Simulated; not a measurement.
Entries from a set of simulations; values are calculated unless marked as measured.

**2H-WS2 bilayer (2H stacking) in a perpendicular field**

The cell holds 6 atoms: 4 S and 2 W. Cell: a = 3.172 Å, b = 3.172 Å, c = 27.405 Å, α = 90.0°, β = 90.0°, γ = 120.0°. Regions: layer 1: 2H-WS2, 3 atoms (2 S and 1 W); layer 2: 2H-WS2, 3 atoms (2 S and 1 W). Vacuum lies along c.

```xyz
6
Lattice="3.1724 0.0000 0.0000 -1.5862 2.7473 0.0000 0.0000 0.0000 27.4054" Properties=species:S:1:pos:R:3
S     0.0000    1.8316    9.0000
W     0.0000    0.0000   10.5611
S     0.0000    1.8316   12.1220
S     0.0000    0.0000   15.2834
W     0.0000    1.8316   16.8444
S     0.0000    0.0000   18.4054
```

| Quantity | Value |
| --- | --- |
| method | plane-wave DFT, r2SCAN-D4, built-in PAW (set soft_1); PAW set soft_1 (and 12 further levels or steps) |
| program | unnamed code |
| settings of one run | cutoff 500 eV, 18×18×1 k-mesh, smearing width 0.05 eV, 2 layers, stack 2H-WS2 bilayer (2H stacking), PAW set soft 1 |
| cost | 19 runs, 17 min in all on 4 threads of Arm Neoverse V1, shared host (the runs of this entry) |
| notes | The program’s warnings: xc potential rough in thin density. Across the functionals the thickness runs from 10.06 to 10.30 Å; those runs use a coarser k-mesh, so they are to be compared with each other. Semilocal functionals give gaps that are too small, and excitons are not included. Spin-orbit coupling is left out, which matters for the bands of elements this heavy. |
| gap without field | 1.54 eV |
| ionisation energy, upper face | 5.51 eV |
| electron affinity, upper face | 3.97 eV |
| equivalent conductor thickness, atoms held | 10.1 Å |
| equivalent conductor thickness, atoms relaxed | 10.1 Å |
| equivalent conductor thickness, LDA | 10.3 Å |
| equivalent conductor thickness, PBE | 10.2 Å |
| equivalent conductor thickness, r2SCAN | 10.1 Å |
| equivalent conductor thickness, HSE06 | 10.1 Å |

The induced dipole equals that of a perfect conductor 10.13 Å thick, while the outer atoms lie 9.41 Å apart; an out-of-plane ε follows only once a thickness t is chosen, by 1 − 1/ε = 10.13 Å / t. The gap goes from 1.54 eV to 1.27 eV at 0.35 V/Å.

[Logs are printed without paths, hosts, clocks, repeated set-up lines and the standing remarks that a program may print on its own settings, such as how far it seeks lower states.]

[Hosts, paths, dates, database ids (printed as entryN), source tags and the programs' standing remarks are cut or masked in the printed files.]

[Maps of the electrostatic potential energy from the program leave out the sawtooth potential of an applied field or a dipole correction, so their vacuum need not be flat; planar profiles and work functions include it.]
